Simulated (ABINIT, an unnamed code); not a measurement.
# Tc (P6_3/mmc): from the cell to the phonon bands, part 2 of 4

How does Tc (P6_3/mmc) vibrate, and is this structure a minimum?

ABINIT 10.8.3; DFT PBEsol, scalar-relativistic, plane waves, PseudoDojo norm-conserving pseudopotentials.

So far. Step 3 (Relaxation): The volume changes by -1.9 % in this run and stands -1.9 % from the first cell. Step 4 (Ground state): The cell stands at -0.64 GPa: the relaxation ran with a smoothed and higher cutoff, and the difference is a stress of the finite basis. The relaxed cell has a = 2.727, c = 4.356 Å (conventional setting).

### Step 5. Zone-centre response

At q = 0 one unit cell holds all displacements. The response is solved for single atoms along the cell's directions, and symmetry skips those that follow from others. The crystal is treated as a metal, which screens a static field, so no field response is asked.

dfpt_gamma.abi reads:

```

# common to the responses
getwfk_filepath "gso_WFK"
kptopt 2
nqpt 1
qpt 0.0 0.0 0.0
asr 0
chneut 0

# displacements
rfphon 1
rfatpol 1 2
rfdir 1 1 1
tolvrs 1.0d-10
prtwf 0
prtpot 1

# basis, mesh and filling
ecut 38.0
ngkpt 12 12 6
nshiftk 1
shiftk 0.0 0.0 0.0
istwfk *1
occopt 7
tsmear 0.01
nband 23
nstep 100
diemac 1000000.0
prtebands 0
prtgsr 0

# cell and atoms
acell 5.153041827 5.153041827 8.230917721
rprim 
    1.0 0.0 0.0
    -0.5 0.8660254038 0.0
    0.0 0.0 1.0
ntypat 1
znucl 43
natom 2
typat 1 1
xred 
    1/3 2/3 0.25
    2/3 1/3 0.75
pp_dirpath "./pseudo"
pseudos "Tc.upf"
```

On the command line:

```bash
OMP_NUM_THREADS=1 mpirun -n 16 abinit dfpt_gamma.abi > dfpt_gamma.log
```

Numbers of over 12 decimals in the logs are rounded to 6 here.

dfpt_gamma.abo, the main output file:

```text
[banners, grids, parts of the stress and lines that vanish by symmetry left out]
- input  file    -> dfpt_gamma.abi
- output file    -> dfpt_gamma.abo
- root for input  files -> dfpt_gammai
- root for output files -> dfpt_gammao

 Symmetries : space group P6_3/m m c (#194); Bravais hP (primitive hexag.)
================================================================================
 Values of the parameters that define the memory need of the present run (RF).
     intxc =       0      iscf =       7    lmnmax =       6     lnmax =       6
     mgfft =      48  mpssoang =       3    mqgrid =    3001     natom =       2
  nloc_mem =       1    nspden =       1   nspinor =       1    nsppol =       1
      nsym =      24    n1xccc =    2501    ntypat =       1    occopt =       7
   xclevel =       2
-    mband =          23        mffmem =           1         mkmem =          28
-   mkqmem =          28        mk1mem =          28           mpw =        2136
      nfft =       43200          nkpt =         436
- my_mband =          23
================================================================================
================================================================================

--------------------------------------------------------------------------------
------------- Echo of variables that govern the present computation ------------
--------------------------------------------------------------------------------
-
- outvars: echo of selected default values
-   iomode0 =  0 , fftalg0 =312 , wfoptalg0 =  0
-
- outvars: echo of global parameters not present in the input file
-  max_nthreads =    1
-
 -outvars: echo values of preprocessed input variables
 [... echo left out ...]
================================================================================

 chkinp: Checking input parameters for consistency.

[...]
== DATASET  1 ==================================================================
-   mpi_nproc: 16, omp_nthreads: 1 (-1 if OMP is not activated)

--- !DatasetInfo
iteration_state: {dtset: 1, }
dimensions: {natom: 2, nkpt: 436, mband: 23, nsppol: 1, nspinor: 1, nspden: 1, mpw: 2136, }
cutoff_energies: {ecut:  38.0, pawecutdg:  -1.0, }
electrons: {nelect:   3.00000000E+01, charge:   0.00000000E+00, occopt:   7.00000000E+00, tsmear:   1.00000000E-02, }
meta: {optdriver: 1, rfphon: 1, }
...

 mkfilename: getwfk from: gso_WFK

 Real(R)+Recip(G) space primitive vectors, cartesian coordinates (Bohr,Bohr^-1):
 R(1)=  5.1530418  0.0000000  0.0000000  G(1)=  0.1940601  0.1120407  0.0000000
 R(2)= -2.5765209  4.4626651  0.0000000  G(2)=  0.0000000  0.2240813  0.0000000
 R(3)=  0.0000000  0.0000000  8.2309177  G(3)=  0.0000000  0.0000000  0.1214931
 Unit cell volume ucvol=  1.8928065E+02 bohr^3
 Angles (23,13,12)=  9.00000000E+01  9.00000000E+01  1.20000000E+02 degrees
 setup1 : take into account q-point for computing boxcut.

 getcut: wavevector=  0.0000  0.0000  0.0000  ngfft=  30  30  48
         ecut(hartree)=     38.000   => boxcut(ratio)=   2.09953

--- Pseudopotential description ------------------------------------------------
- pspini: atom type   1  psp file is ./pseudo/Tc.upf

   9.47546145E+02                                ecore*ucvol(ha*bohr**3)
--------------------------------------------------------------------------------

 ==>  initialize data related to q vector <==

 The list of irreducible perturbations for this q vector is:
    1)    idir= 1    ipert=   1
    2)    idir= 3    ipert=   1

[...]
The perturbation idir=   2  ipert=   1 is
 symmetric of a previously calculated perturbation.
 So, its SCF calculation is not needed.

 The perturbation idir=   1  ipert=   2 is
 symmetric of a previously calculated perturbation.
 So, its SCF calculation is not needed.

 The perturbation idir=   2  ipert=   2 is
 symmetric of a previously calculated perturbation.
 So, its SCF calculation is not needed.

 The perturbation idir=   3  ipert=   2 is
 symmetric of a previously calculated perturbation.
 So, its SCF calculation is not needed.

--------------------------------------------------------------------------------
 Perturbation wavevector (in red.coord.)   0.000000  0.000000  0.000000
 Perturbation : displacement of atom   1   along direction   1
 Found     2 symmetries that leave the perturbation invariant.

[...]
dfpt_looppert : total number of electrons, from k and k+q
  fully or partially occupied states are    3.000000E+01 and    3.000000E+01.
 Initialisation of the first-order wave-functions :
  ireadwf=   0

--- !BeginCycle
iteration_state: {dtset: 1, }
solver: {iscf: 7, nstep: 100, nline: 4, wfoptalg: 0, }
tolerances: {tolvrs: 1.00E-10, }
...

     iter   2DEtotal(Ha)        deltaE(Ha) residm    vres2
-ETOT  1   1.641198     -2.332E+03 6.122E+00 1.874E+02
 ETOT  2  0.965942     -6.753E-01 1.422E-01 8.652E+00
 ETOT  3  0.959468     -6.474E-03 7.919E-03 4.214E-01
 ETOT  4  0.959242     -2.258E-04 1.736E-03 6.724E-02
 ETOT  5  0.959436      1.937E-04 6.164E-04 8.882E-01
[...]
At SCF step   10       vres2   =  3.39E-12 < tolvrs=  1.00E-10 =>converged.
[...]
Mean square residual over all n,k,spin=   65.564E-10; max=  21.439E-06

 Thirteen components of 2nd-order total energy (hartree) are
 1,2,3: 0th-order hamiltonian combined with 1st-order wavefunctions
     kin0=   2.16035206E+03 eigvalue=   1.19524457E+01  local=  -1.64438587E+03
 4,5,6: 1st-order hamiltonian combined with 1st and 0th-order wfs
 loc psp =  -2.30481967E+03  Hartree=   5.85413312E+02     xc=  -1.29842270E+02
 note that "loc psp" includes a xc core correction that could be resolved
 7,8,9: eventually, occupation + non-local contributions
    edocc=   2.23231111E+02     enl0=   1.12592825E+03   enl1=  -2.36047839E+03
 1-9 gives the relaxation energy (to be shifted if some occ is /=2.0)
   erelax=  -2.33264903E+03
 10,11,12 Non-relaxation  contributions : frozen-wavefunctions and Ewald
 fr.local=   1.16167898E+03 fr.nonlo=   1.17870243E+03  Ewald=   2.00826156E+01
 13,14 Frozen wf xc core corrections (1) and (2)
 frxc 1  =  -1.57883686E+02  frxc 2 =   1.31027911E+02
 Resulting in :
 2DEtotal=    0.9592246180E+00 Ha. Also 2DEtotal=    0.261018315782E+02 eV
    (2DErelax=   -2.3326490293E+03 Ha. 2DEnonrelax=    2.3336082540E+03 Ha)
    (  non-var. 2DEtotal :    9.5922449719E-01 Ha)

[...]
Perturbation wavevector (in red.coord.)   0.000000  0.000000  0.000000
 Perturbation : displacement of atom   1   along direction   3
 Found     6 symmetries that leave the perturbation invariant.

--------------------------------------------------------------------------------

--------------------------------------------------------------------------------

 dfpt_looppert : total number of electrons, from k and k+q
  fully or partially occupied states are    3.000000E+01 and    3.000000E+01.
 Initialisation of the first-order wave-functions :
  ireadwf=   0

--- !BeginCycle
iteration_state: {dtset: 1, }
solver: {iscf: 7, nstep: 100, nline: 4, wfoptalg: 0, }
tolerances: {tolvrs: 1.00E-10, }
...

     iter   2DEtotal(Ha)        deltaE(Ha) residm    vres2
-ETOT  1   16.815538171660     -6.769E+03 1.670E+01 8.280E+04
[...]
ETOT  9   1.681734     -5.557E-10 6.247E-04 2.840E-09
 ETOT 10   1.681734      1.728E-10 3.801E-04 2.814E-11

 At SCF step   10       vres2   =  2.81E-11 < tolvrs=  1.00E-10 =>converged.
[...]
Mean square residual over all n,k,spin=   19.468E-08; max=  38.005E-05

 Thirteen components of 2nd-order total energy (hartree) are
 1,2,3: 0th-order hamiltonian combined with 1st-order wavefunctions
     kin0=   5.60406002E+03 eigvalue=  -3.16017406E+00  local=  -4.23923130E+03
 4,5,6: 1st-order hamiltonian combined with 1st and 0th-order wfs
 loc psp =  -7.51566213E+03  Hartree=   2.30686201E+03     xc=  -3.47276166E+02
 note that "loc psp" includes a xc core correction that could be resolved
 7,8,9: eventually, occupation + non-local contributions
    edocc=   5.81514090E+02     enl0=   2.88088957E+03   enl1=  -6.05165397E+03
 1-9 gives the relaxation energy (to be shifted if some occ is /=2.0)
   erelax=  -6.78365805E+03
 10,11,12 Non-relaxation  contributions : frozen-wavefunctions and Ewald
 fr.local=   2.93569536E+03 fr.nonlo=   3.00866808E+03  Ewald=   9.09529679E+02
 13,14 Frozen wf xc core corrections (1) and (2)
 frxc 1  =  -4.02801969E+02  frxc 2 =   3.34248642E+02
 Resulting in :
 2DEtotal=    0.1681734120E+01 Ha. Also 2DEtotal=    0.457623166945E+02 eV
    (2DErelax=   -6.7836580519E+03 Ha. 2DEnonrelax=    6.7853397860E+03 Ha)
    (  non-var. 2DEtotal :    1.6817338401E+00 Ha)

[...]
---- first-order wavefunction calculations are completed ----

 ==> Compute Derivative Database <==

 [... matrices left out ...]
  Phonon wavevector (reduced coordinates) :  0.00000  0.00000  0.00000
 Phonon energies in Hartree :
  -2.083874E-05 -2.083874E-05  1.868360E-05  5.244186E-04  6.335450E-04
   6.335450E-04
 Phonon frequencies in cm-1    :
- -4.573575E+00 -4.573575E+00  4.100576E+00  1.150966E+02  1.390470E+02
-  1.390470E+02

== END DATASET(S) ==============================================================
================================================================================

 -outvars: echo values of variables after computation
            acell      5.1530418270E+00  5.1530418270E+00  8.2309177210E+00 Bohr
           etotal      1.6817341197E+00
            fcart      0.0000000000E+00  0.0000000000E+00  0.0000000000E+00
           strten      0.0000000000E+00  0.0000000000E+00  0.0000000000E+00
================================================================================
```

Numbers from this step:

* largest acoustic frequency at the zone centre before the sum rule: -4.57 cm⁻¹
* highest optical zone-centre mode (no LO-TO term): 139.1 cm⁻¹
* lowest optical zone-centre mode: 115.1 cm⁻¹

The acoustic modes at Γ come out as far as 4.6 cm⁻¹ from zero, where they should vanish, a small numerical error.

### Step 6. Linear response on the mesh

Linear response treats each wavevector of the 3×3×2 mesh in the unit cell; the first-order potentials are kept for the electron-phonon matrix elements.

dfpt_q.abi reads:

```
ndtset 5

# wavevectors
qpt1 0.3333333333 0.0 0.0
qpt2 0.3333333333 0.3333333333 0.0
qpt3 0.0 0.0 0.5
qpt4 0.3333333333 0.0 0.5
qpt5 0.3333333333 0.3333333333 0.5

# displacements
getwfk_filepath "gso_WFK"
getwfq_filepath "gso_WFK"
kptopt 3
nqpt 1
rfphon 1
rfatpol 1 2
rfdir 1 1 1
tolvrs 1.0d-10
prtwf 0
prtpot 1

# basis, mesh and filling
ecut 38.0
ngkpt 12 12 6
nshiftk 1
shiftk 0.0 0.0 0.0
istwfk *1
occopt 7
tsmear 0.01
nband 23
nstep 100
diemac 1000000.0
prtebands 0
prtgsr 0

# cell and atoms
acell 5.153041827 5.153041827 8.230917721
rprim 
    1.0 0.0 0.0
    -0.5 0.8660254038 0.0
    0.0 0.0 1.0
ntypat 1
znucl 43
natom 2
typat 1 1
xred 
    1/3 2/3 0.25
    2/3 1/3 0.75
pp_dirpath "./pseudo"
pseudos "Tc.upf"
```

On the command line:

```bash
OMP_NUM_THREADS=1 mpirun -n 16 abinit dfpt_q.abi > dfpt_q.log
```

dfpt_q.abo, the main output file:

```text
[banners, grids, parts of the stress and lines that vanish by symmetry left out]
- input  file    -> dfpt_q.abi
- output file    -> dfpt_q.abo
- root for input  files -> dfpt_qi
[...]
DATASET    1 : space group P6_3/m m c (#194); Bravais hP (primitive hexag.)
[...]
nfft =       43200          nkpt =         864
[...]
DATASET    2 : space group P6_3/m m c (#194); Bravais hP (primitive hexag.)
[...]
nfft =       43200          nkpt =         864
[...]
DATASET    3 : space group P6_3/m m c (#194); Bravais hP (primitive hexag.)
[...]
nfft =       43200          nkpt =         864
[...]
DATASET    4 : space group P6_3/m m c (#194); Bravais hP (primitive hexag.)
[...]
nfft =       43200          nkpt =         864
[...]
DATASET    5 : space group P6_3/m m c (#194); Bravais hP (primitive hexag.)
[...]
nfft =       43200          nkpt =         864
[...]
== DATASET  1 ==================================================================
[...]
cutoff_energies: {ecut:  38.0, pawecutdg:  -1.0, }
[...]
Perturbation : displacement of atom   1   along direction   1
[...]
-ETOT  1   25.640374082293     -2.686E+03 6.374E+00 2.555E+05
 ETOT  2   306.74608734076      2.811E+02 8.148E+00 3.269E+06
 ETOT  3   7.959798     -2.988E+02 1.917E+01 4.052E+04
 ETOT  4   3.992424     -3.967E+00 7.792E+00 7.877E+02
 ETOT  5   3.802523     -1.899E-01 1.523E+00 5.701E+01
[...]
At SCF step   16       vres2   =  1.25E-11 < tolvrs=  1.00E-10 =>converged.
[...]
Perturbation : displacement of atom   1   along direction   2
[...]
-ETOT  1   2.584312     -2.378E+03 6.050E+00 3.097E+02
[...]
At SCF step   14       vres2   =  2.45E-11 < tolvrs=  1.00E-10 =>converged.
[...]
Perturbation : displacement of atom   1   along direction   3
[...]
-ETOT  1   11.841339635814     -6.419E+03 1.684E+01 1.896E+04
[...]
At SCF step   14       vres2   =  9.11E-11 < tolvrs=  1.00E-10 =>converged.
[...]
Phonon wavevector (reduced coordinates) :  0.33333  0.00000  0.00000
 Phonon energies in Hartree :
[...]
Phonon frequencies in cm-1    :
-  1.165077E+02  1.237174E+02  1.478730E+02  1.850749E+02  2.054912E+02
-  2.171655E+02
[...]
== DATASET  2 ==================================================================
[...]
cutoff_energies: {ecut:  38.0, pawecutdg:  -1.0, }
[...]
Perturbation : displacement of atom   1   along direction   1
[...]
-ETOT  1   8.826811     -2.621E+03 6.421E+00 1.916E+04
[...]
At SCF step   13       vres2   =  1.34E-11 < tolvrs=  1.00E-10 =>converged.
[...]
Perturbation : displacement of atom   1   along direction   3
[...]
-ETOT  1   11.549457784753     -6.272E+03 1.669E+01 3.294E+03
[...]
Phonon wavevector (reduced coordinates) :  0.33333  0.33333  0.00000
 Phonon energies in Hartree :
[...]
Phonon frequencies in cm-1    :
-  1.708765E+02  1.877200E+02  1.877200E+02  1.927047E+02  2.280402E+02
-  2.280402E+02
[...]
== DATASET  3 ==================================================================
[...]
cutoff_energies: {ecut:  38.0, pawecutdg:  -1.0, }
[...]
Perturbation : displacement of atom   1   along direction   1
[...]
-ETOT  1   1.694077     -2.332E+03 6.174E+00 1.688E+02
[...]
Perturbation : displacement of atom   1   along direction   3
[...]
-ETOT  1   246.30034940584     -7.552E+03 1.732E+01 4.462E+06
[...]
Phonon wavevector (reduced coordinates) :  0.00000  0.00000  0.50000
 Phonon energies in Hartree :
[...]
Phonon frequencies in cm-1    :
-  1.012229E+02  1.012229E+02  1.012229E+02  1.012229E+02  2.115532E+02
-  2.115532E+02
[...]
== DATASET  4 ==================================================================
[...]
cutoff_energies: {ecut:  38.0, pawecutdg:  -1.0, }
[...]
Perturbation : displacement of atom   1   along direction   1
[...]
-ETOT  1   18.219512730532     -2.643E+03 6.501E+00 1.075E+05
[...]
Perturbation : displacement of atom   1   along direction   2
[...]
-ETOT  1   2.835040     -2.377E+03 6.033E+00 1.953E+02
[...]
Perturbation : displacement of atom   1   along direction   3
[...]
-ETOT  1   48.913431396415     -6.555E+03 1.611E+01 3.023E+05
[...]
Phonon wavevector (reduced coordinates) :  0.33333  0.00000  0.50000
 Phonon energies in Hartree :
[...]
Phonon frequencies in cm-1    :
-  1.463504E+02  1.463504E+02  1.464848E+02  1.464903E+02  2.198102E+02
-  2.198138E+02
[...]
== DATASET  5 ==================================================================
[...]
cutoff_energies: {ecut:  38.0, pawecutdg:  -1.0, }
[...]
Perturbation : displacement of atom   1   along direction   1
[...]
-ETOT  1   6.802214     -2.614E+03 6.371E+00 9.067E+03
[...]
At SCF step   11       vres2   =  1.61E-11 < tolvrs=  1.00E-10 =>converged.
[...]
Perturbation : displacement of atom   1   along direction   3
[...]
-ETOT  1   7.340571     -6.327E+03 1.708E+01 1.622E+04
[...]
ETOT 10   2.397286     -4.264E-09 2.738E+01 7.919E-10
 ETOT 11   2.397286      2.174E-10 3.440E+01 2.840E-11
 At SCF step   11       vres2   =  2.84E-11 < tolvrs=  1.00E-10 =>converged.
[...]
Phonon wavevector (reduced coordinates) :  0.33333  0.33333  0.50000
 Phonon energies in Hartree :
[...]
Phonon frequencies in cm-1    :
-  7.382394E+01  7.382394E+01  1.952996E+02  1.952996E+02  2.266324E+02
-  2.266324E+02
[...]
strten3     0.0000000000E+00  0.0000000000E+00  0.0000000000E+00
           
================================================================================
```

This step gave:

- lowest mode on the q mesh (acoustic ones at the zone centre apart): 73.82 cm⁻¹

Frequencies (cm⁻¹) before the sum rule at the irreducible wavevectors but Γ, which is solved apart; negative means imaginary. Frequencies by wavevector:

| q (fractions) | star | mode 1 | mode 2 | mode 3 | mode 4 | mode 5 | mode 6 |
| --- | --- | --- | --- | --- | --- | --- | --- |
| 0.3333 0 0 | 6 | 116.5 | 123.7 | 147.9 | 185.1 | 205.5 | 217.2 |
| 0.3333 0.3333 0 | 2 | 170.9 | 187.7 | 187.7 | 192.7 | 228 | 228 |
| 0 0 0.5 | 1 | 101.2 | 101.2 | 101.2 | 101.2 | 211.6 | 211.6 |
| 0.3333 0 0.5 | 6 | 146.3 | 146.3 | 146.5 | 146.5 | 219.8 | 219.8 |
| 0.3333 0.3333 0.5 | 2 | 73.82 | 73.82 | 195.3 | 195.3 | 226.6 | 226.6 |

(Continued in part 3 of 4.)

[Host names and launcher messages were left out of these logs when they were recorded.]

[Logs are printed without paths, hosts, clocks, repeated set-up lines and the standing remarks that a program may print on its own settings, such as how far it seeks lower states.]

[Hosts, paths, dates, database ids (printed as entryN), source tags and the programs' standing remarks are cut or masked in the printed files.]
